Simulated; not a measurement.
Entries from a set of simulations; values are calculated unless marked as measured.

**C(111) slab, H on both faces (160 atoms) in motion**

The cell holds 160 atoms: 128 C and 32 H. Cell: a = 10.089 Å, b = 10.089 Å, c = 20.873 Å, α = 90.0°, β = 90.0°, γ = 120.0°. It derives from C (diamond-structure). diamond-structure C (a = 3.567 A), (111) slab of 8 atomic planes, 4 x 4 surface cells, H on the broken bonds of both faces, 12 A of vacuum; displaced by a Gaussian of 0.02 A. Regions: slab, 128 atoms (128 C); hydrogen, 32 atoms (32 H). Vacuum lies along c.

| Item | Value |
| --- | --- |
| method | Kohn-Sham DFT, RPBE+D3(BJ), PAW (set soft_2), plane waves |
| program | unnamed code |
| settings of one run | cutoff 420 eV, 1×1×1 k-mesh, Fermi-Dirac occupations, smearing width 0.05 eV, threads 4, repeats 1×1×1 |
| cost | 3 runs, 23 min in all on 4 threads of Arm Neoverse V2, shared host (the runs of this entry) |
| notes | One k-point samples the zone, so gaps and level spacings can miss the band edges. The program’s warnings: xc potential rough in thin density. The run spans 0.08 ps, too short for its means to be equilibrium values. |
| mean temperature, second half | 590.6 K |
| temperature swing, second half | 24.99 K |
| slope of the conserved energy against time, by least squares | 0.3779 meV/atom/ps |
| free energy per atom | -205.2386 eV/atom |
| r.m.s. force component | 1.5 eV/Å |
| spacing of highest filled and lowest empty level | 2.481 eV |
| potential in mid-vacuum, over the Fermi level | 2.113 eV |
| wall time of the 3 DFT runs | 23 min |

Over the second half of 79 fs the temperature averages 591 K with swings of 25 K r.m.s. The conserved energy stays within 0.25 meV/atom, peak to peak. The mean temperature of 591 K lies well off the 900 K of the input, so the thermostat hasn't yet brought the run to equilibrium.

[Hosts, paths, dates, database ids (printed as entryN), source tags and the programs' standing remarks are cut or masked in the printed files.]
